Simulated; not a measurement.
Consider WSSe/WSSe/WSSe (multilayer of trigonal-prismatic sheets).

The cell holds 9 atoms: 3 W, 3 S and 3 Se. Cell: a = 3.187 Å, b = 3.187 Å, c = 54.600 Å, α = 90.0°, β = 90.0°, γ = 120.0°. Regions: layer 1 (WSSe), 3 atoms (1 W, 1 S and 1 Se); layer 2 (WSSe), 3 atoms (1 W, 1 S and 1 Se); layer 3 (WSSe), 3 atoms (1 W, 1 S and 1 Se). Vacuum lies along c.

```xyz
9
Lattice="3.1868 0.0000 0.0000 -1.5934 2.7598 0.0000 0.0000 0.0000 54.6000" Properties=species:S:1:pos:R:3
W     0.0000    1.8399   21.1474
S     1.5934    0.9199   22.6768
Se    1.5934    0.9199   19.4498
W     1.5934    0.9199   27.3862
S     0.0000    1.8399   28.9153
Se    0.0000    1.8399   25.6855
W     0.0000    1.8399   33.6240
S     1.5934    0.9199   35.1502
Se    1.5934    0.9199   31.9231
```

The structure was relaxed with LDA. The runs that relaxed it are not among those shown. Spin-orbit coupling is left out unless a run names it.

Gaps computed with an electronic-structure code without a self-energy: LDA 0.43 eV, LDA+SOC 0.27 eV and HSE06 0.87 eV.

Q: What gap should G0W0 on LDA give (9×9×1 mesh, 638 empty bands, screening to 70 eV, PAW set soft_1 files)?

About 0.95 eV: on its mesh the run moves the gap from 0.52 eV by +0.52 eV, and the mesh misses the edges by 0.09 eV. Among the scalar-relativistic levels given, HSE06 is nearest (−0.08 eV). Spin-orbit coupling is not in that value; its −0.16 eV at the LDA level would bring it to about 0.79 eV. Bands and cutoff are finite, so the gap is not at the basis limit. The miss can reach some tenths of an eV and take either sign; the mesh is an error of its own. The mesh in the plane is coarse for a sheet; gap and any exciton binding can still move on denser ones. The many-body steps are scalar-relativistic: spin-orbit coupling is not in them.

Wall times in the study that this comes from, which may hold more runs than are used here (WSeS, 9 atoms, k-mesh 9×9×1, cutoff 420 eV), all on 1 × NVIDIA H100 80GB HBM3 (shared by up to 6 runs) with 3 threads of AMD EPYC 7R13 (Zen 3), shared host:

| run | level | empty bands | screening cutoff | frequencies | wall time |
| --- | --- | --- | --- | --- | --- |
| SCF and bands | LDA | – | – | – | 11 s |
| G0W0 | LDA | 638 | 70 eV | contour deformation | 2.9 min |
| SCF and bands | HSE06 | – | – | – | 1.7 min |
| SCF and bands | LDA, spin-orbit | – | – | – | 18 s |

[Paths, hosts, dates, memory and timing lines, banners, echoed tables and standing remarks are left out of the program output.]

[Logs are printed without paths, hosts, clocks, repeated set-up lines and the standing remarks that a program may print on its own settings, such as how far it seeks lower states.]

[Runs of the session that timed out or met a known fault of the program may be left out.]

[Cells called generated may have been cut or substituted from an entry of the Crystallography Open Database or the Materials Project.]

[Hosts, paths, dates, database ids (printed as entryN), source tags and the programs' standing remarks are cut or masked in the printed files.]
